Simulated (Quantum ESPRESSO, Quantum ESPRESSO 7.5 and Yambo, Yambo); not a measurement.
# GeH (chair-type functionalised monolayer): G0W0 with Yambo, start to end

How does a plane-wave GW calculation on GeH (chair-type functionalised monolayer) run from the first input to the gap?

Main program and level: Quantum ESPRESSO 7.5 and Yambo 5.3.0; PBE and many-body steps on it, plane waves.

Most raw output is cut from this account.

## (1) Starting point

The cell holds 4 atoms: 2 Ge and 2 H. Cell: a = 3.919 Å, b = 3.919 Å, c = 17.000 Å, α = 90.0°, β = 90.0°, γ = 120.0°. It derives from  ([{'formula': 'Ge', 'spacegroup': 227, 'source': 'prototype of the bulk crystal'}]). Vacuum lies along c.

The start is a generated structure, not a measured one.

## (2) Relaxation

This step: Quantum ESPRESSO 7.5; DFT, PBE, plane waves, norm-conserving pseudopotentials.

Gaps follow bond lengths, so the structure is brought to rest first.

pw.in reads:

```
&control
  calculation = 'vc-relax'
  prefix = 'x'
  outdir = 'o'
  pseudo_dir = 'pseudo'
  forc_conv_thr = 4e-4
  nstep = 60
/
&system
  ibrav = 0
  nat = 4
  ntyp = 2
  ecutwfc = 89.69999999999999
  nbnd = 21
  force_symmorphic = .true.
  occupations = 'smearing'
  smearing = 'fd'
  degauss = 0.002
/
&electrons
  conv_thr = 1e-9
  electron_maxstep = 80
  mixing_beta = 0.5
/
&ions
/
&cell
  press_conv_thr = 0.3
  cell_dofree = '2Dxy'
/
ATOMIC_SPECIES
  Ge 72.63 Ge.upf
  H 1.008 H.upf
CELL_PARAMETERS angstrom
  3.9192000000 0.0000000000 0.0000000000
  -1.9596000000 3.3941267625 0.0000000000
  0.0000000000 0.0000000000 17.0000000000
ATOMIC_POSITIONS crystal
  Ge 0.3333333333 0.6666666667 0.5235294118
  Ge 0.6666666667 0.3333333333 0.4764705882
  H 0.3333333333 0.6666666667 0.6113470588
  H 0.6666666667 0.3333333333 0.3886529412
K_POINTS automatic
  6 6 1 0 0 0
```

Started as:

```console
$ OMP_NUM_THREADS=1 mpirun -n 8 pw.x -nk 8 -in pw.in > pw.out
```

Elapsed: 2.3 min, on 8 MPI ranks of Arm Neoverse V1, shared host; peak memory 1.6 GiB.

The steps of the relaxation:

```csv
step,energy less that of the first step (eV),largest force (eV/Å),volume (Å³)
1,0.0000,0.9213,226.14
2,-0.0493,0.2947,227.27
3,-0.0701,0.2187,229.22
4,-0.0858,0.2863,231.38
5,-0.1033,0.2546,234.64
6,-0.1171,0.2399,239.58
7,-0.1199,0.1812,241.05
8,-0.1224,0.1431,242.27
9,-0.1244,0.1821,243.01
10,-0.1262,0.1381,243.68
11,-0.1269,0.0496,243.95
12,-0.1270,0.0076,243.98
13,-0.1271,0.0076,243.98
```

```csv
cell as run,before,after,change
a (Å),3.919,4.071,+3.9 %
b (Å),3.919,4.071,+3.9 %
```

The atoms that moved most (Å, along periodic axes as changes of fractional coordinates times the final cell, across vacuum about the mean position):

```csv
atom,dx,dy,dz,length
Ge2,0.000,0.000,0.033,0.033
Ge1,0.000,0.000,-0.033,0.033
H4,0.000,0.000,-0.026,0.026
H3,0.000,0.000,0.026,0.026
```

Final coordinates:

```xyz
4
Lattice="4.0709 0.0000 0.0000 -2.0354 3.5255 0.0000 0.0000 0.0000 17.0000" Properties=species:S:1:pos:R:3
Ge    0.0000    2.3503    8.8674
Ge    2.0354    1.1752    8.1326
H     0.0000    2.3503   10.4186
H     2.0354    1.1752    6.5814
```

## (3) Ground state

The ground-state density comes first.

pw.in reads:

```
&control
  calculation = 'scf'
  prefix = 'x'
  outdir = 'o'
  pseudo_dir = 'pseudo'
  tprnfor = .true.
  tstress = .true.
/
&system
  ibrav = 0
  nat = 4
  ntyp = 2
  ecutwfc = 116.0
  nbnd = 29
  force_symmorphic = .true.
/
&electrons
  conv_thr = 1e-10
  electron_maxstep = 80
  mixing_beta = 0.5
/
ATOMIC_SPECIES
  Ge 72.63 Ge.upf
  H 1.008 H.upf
CELL_PARAMETERS angstrom
  4.0708848537 0.0000000001 0.0000000000
  -2.0354424269 3.5254896992 0.0000000000
  0.0000000000 0.0000000000 17.0000000000
ATOMIC_POSITIONS crystal
  Ge 0.3333333333 0.6666666667 0.5216105840
  Ge 0.6666666667 0.3333333333 0.4783894160
  H 0.3333333333 0.6666666667 0.6128565588
  H 0.6666666667 0.3333333333 0.3871434412
K_POINTS automatic
  9 9 1 0 0 0
```

Elapsed: 54 s, on 8 MPI ranks; peak memory 2.1 GiB.

This step gave:

| Item | Value |
| --- | --- |
| total energy | -15250.4185 eV |
| gap | 1.009 eV |
| k of the valence top | 0, 0, 0 |
| k of the conduction bottom | 0, 0, 0 |
| least direct gap | 1.009 eV |
| pressure | -0.09 GPa |

The gap is direct, at Γ.

With these pseudopotential files and this cutoff the stress is not reliable, so the pressure is no result.

## (4) Bands along the symmetry lines

The cheap functional maps the bands first; the places of the edges decide which points the dearer methods must see.

pw.in reads:

```
&control
  calculation = 'bands'
  prefix = 'x'
  outdir = 'o'
  pseudo_dir = 'pseudo'
/
&system
  ibrav = 0
  nat = 4
  ntyp = 2
  ecutwfc = 116.0
  nbnd = 29
  force_symmorphic = .true.
/
&electrons
  conv_thr = 1e-9
  electron_maxstep = 80
  diago_full_acc = .true.
  diago_thr_init = 5e-6
/
ATOMIC_SPECIES
  Ge 72.63 Ge.upf
  H 1.008 H.upf
CELL_PARAMETERS angstrom
  4.0708848537 0.0000000001 0.0000000000
  -2.0354424269 3.5254896992 0.0000000000
  0.0000000000 0.0000000000 17.0000000000
ATOMIC_POSITIONS crystal
  Ge 0.3333333333 0.6666666667 0.5216105840
  Ge 0.6666666667 0.3333333333 0.4783894160
  H 0.3333333333 0.6666666667 0.6128565588
  H 0.6666666667 0.3333333333 0.3871434412
K_POINTS crystal
  25
  0.00000000 0.00000000 0.00000000 1
  0.06250000 0.00000000 0.00000000 1
  0.12500000 0.00000000 0.00000000 1
  0.18750000 0.00000000 0.00000000 1
  0.25000000 0.00000000 0.00000000 1
  0.31250000 0.00000000 0.00000000 1
  0.37500000 0.00000000 0.00000000 1
  0.43750000 0.00000000 0.00000000 1
  0.50000000 0.00000000 0.00000000 1
  0.47916667 0.04166667 0.00000000 1
  0.45833333 0.08333333 0.00000000 1
  0.43750000 0.12500000 0.00000000 1
  0.41666666 0.16666666 0.00000000 1
  0.39583333 0.20833333 0.00000000 1
  0.37500000 0.25000000 0.00000000 1
  0.35416666 0.29166666 0.00000000 1
  0.33333333 0.33333333 0.00000000 1
  0.29166666 0.29166666 0.00000000 1
  0.25000000 0.25000000 0.00000000 1
  0.20833333 0.20833333 0.00000000 1
  0.16666666 0.16666666 0.00000000 1
  0.12500000 0.12500000 0.00000000 1
  0.08333333 0.08333333 0.00000000 1
  0.04166667 0.04166667 0.00000000 1
  0.00000000 0.00000000 0.00000000 1
```

Wall time 21 s (8 MPI ranks); peak memory 1.8 GiB.

Numbers from this step:

```yaml
gap: 1.009 eV
k_of_the_valence_top: 0, 0, 0
k_of_the_conduction_bottom: 0, 0, 0
least_direct_gap: 1.009 eV
```

The gap is 1.009 eV, as in the run before at this level.

The electronic bands at the labelled points (eV, zero at the top of the highest filled band):

```csv
point,band 20,band 21,band 22,band 23,band 24,band 25,band 26,band 27
Γ,-6.18,-2.43,0.00,0.00,1.01,3.86,4.14,4.14
halfway,-6.42,-2.89,-2.49,-0.89,2.27,4.34,4.47,5.54
M,-7.65,-3.56,-2.75,-1.48,1.95,3.84,4.75,6.62
halfway,-7.80,-3.43,-2.81,-2.40,3.57,4.02,4.92,5.34
K,-8.37,-3.17,-3.00,-3.00,4.39,4.59,4.59,6.75
halfway,-6.56,-3.00,-2.59,-1.54,3.68,3.81,4.52,5.30
Γ,-6.18,-2.43,0.00,0.00,1.01,3.86,4.14,4.14
```

## (5) Empty states on the mesh, 6×6×1 mesh, 92 bands

The sums over transitions need many empty states on a uniform mesh; this step solves for them.

pw.in reads:

```
&control
  calculation = 'nscf'
  prefix = 'x'
  outdir = 'o'
  pseudo_dir = 'pseudo'
/
&system
  ibrav = 0
  nat = 4
  ntyp = 2
  ecutwfc = 116.0
  nbnd = 92
  force_symmorphic = .true.
/
&electrons
  conv_thr = 1e-9
  electron_maxstep = 80
  diago_full_acc = .true.
  diago_thr_init = 5e-6
/
ATOMIC_SPECIES
  Ge 72.63 Ge.upf
  H 1.008 H.upf
CELL_PARAMETERS angstrom
  4.0708848537 0.0000000001 0.0000000000
  -2.0354424269 3.5254896992 0.0000000000
  0.0000000000 0.0000000000 17.0000000000
ATOMIC_POSITIONS crystal
  Ge 0.3333333333 0.6666666667 0.5216105840
  Ge 0.6666666667 0.3333333333 0.4783894160
  H 0.3333333333 0.6666666667 0.6128565588
  H 0.6666666667 0.3333333333 0.3871434412
K_POINTS automatic
  6 6 1 0 0 0
```

Started as:

```console
$ OMP_NUM_THREADS=1 mpirun -n 8 pw.x -nk 4 -in pw.in > pw.out
```

Elapsed: 50 s, on 8 MPI ranks; peak memory 1.7 GiB.

Numbers from this step:

```yaml
gap: 1.009 eV
k_of_the_valence_top: 0, 0, 0
k_of_the_conduction_bottom: 0, 0, 0
least_direct_gap: 1.009 eV
k_points_computed: 7
lowest_point_of_the_top_converged_band_above_the_valence_top: 25.96 eV
```

On this mesh the gap is 1.009 eV.

## (6) Conversion and set-up

This step: Yambo 5.3.0; conversion and set-up on PBE, plane waves, norm-conserving pseudopotentials.

The states are converted to the many-body program's format and the q mesh is built.

Started as:

```console
$ (cd o/x.save; p2y > p2y.log; mv SAVE ../..); yambo > setup.log
```

## (7) Screening and self-energy, 6×6×1 mesh, 92 bands, screening to 74.8 eV

Now the one-shot GW correction: screening in the RPA, then the self-energy of the levels asked for.

This step: G0W0 on PBE, plane waves, norm-conserving pseudopotentials.

gw1.in reads:

```
HF_and_locXC
gw0
dyson
ppa
em1d
rim_cut
rim_w
RandQpts= 3000000
RandGvec= 100 RL
CUTGeo= "slab z"
RandGvecW= 9 RL
EXXRLvcs= 116 Ry
VXCRLvcs= 464 Ry
Chimod= "HARTREE"
% BndsRnXp
 1 | 92 |
%
NGsBlkXp= 5.5 Ry
% LongDrXp
 1 | 1 | 0 |
%
% GbndRnge
 1 | 92 |
%
DysSolver= "n"
ExtendOut
PPAPntXp= 27.21138 eV
% QPkrange
 1 | 1 | 22 | 25 |
%
```

Started as:

```console
$ OMP_NUM_THREADS=2 mpirun -n 4 yambo -F gw1.in -J gw1 -C gw1 > gw1.log
```

This step gave:

```yaml
g0w0_gap_on_the_points_computed: 2.126 eV
starting_gap_on_the_mesh: 1.009 eV
k_of_the_valence_top: 0, 0, 0
k_of_the_conduction_bottom: 0, 0, 0
least_direct_g0w0_gap_on_the_computed_points: 2.126 eV
z_at_the_valence_top: 0.7168
z_at_the_conduction_bottom: 0.7167
```

The gap on the mesh goes from 1.01 eV to 2.13 eV, a correction of +1.12 eV.

Limits: finite bands, cutoff and mesh; no spin-orbit coupling. v1 is the top filled band, c1 the lowest empty one. Levels before and after the correction, in eV, zero at the valence-band top of each column:

```csv
,conduction bottom,valence top
Kohn-Sham,1.01,0.00
G0W0,2.13,0.00
```

```csv
,level,energy (eV)
Kohn-Sham,Γ v2-v1,0.000
Kohn-Sham,Γ c1,1.009
Kohn-Sham,Γ c2,3.865
G0W0,Γ v2-v1,0.000
G0W0,Γ c1,2.126
G0W0,Γ c2,4.684
```

## (8) Where the time went

Times are wall times on the hardware named with each run, good to a factor of about two.

```csv
step,time,memory (GiB)
relaxation,2.3 min,1.6
ground state,54 s,2.1
bands along the symmetry lines,21 s,1.8
empty states on the mesh,50 s,1.7
```

## (9) What came out

```yaml
pbe_gap: 1.01 eV, direct
g0w0_gap_on_the_mesh: 2.13 eV
gw_settings: 6×6×1 mesh, 92 bands, screening to 74.8 eV, Godby-Needs plasmon pole
known_limits: not at the basis limit; no spin-orbit coupling
```

What this shows: G0W0 moves the gap on the mesh from 1.01 eV to 2.13 eV (+1.12 eV), with Z of 0.72 and 0.72 at the edges. Only 1 of the mesh's irreducible points was corrected, so a valley elsewhere could overtake. The dearest step here is «screening and self-energy». Bands and cutoff are finite, so the gap is not at the basis limit. The miss can reach some tenths of an eV and take either sign; the mesh is an error of its own. In the G0W0 run levels were corrected at 1 k point alone, so a gap called «on the mesh» is the least over those, and an edge elsewhere would be missed. The many-body steps are scalar-relativistic: spin-orbit coupling is not in them.

[Paths, hosts, dates, memory and timing lines, banners, echoed tables and standing remarks are left out of the program output.]

[Logs are printed without paths, hosts, clocks, repeated set-up lines and the standing remarks that a program may print on its own settings, such as how far it seeks lower states.]

[Runs of the session that timed out or met a known fault of the program may be left out.]

[Hosts, paths, dates, database ids (printed as entryN), source tags and the programs' standing remarks are cut or masked in the printed files.]
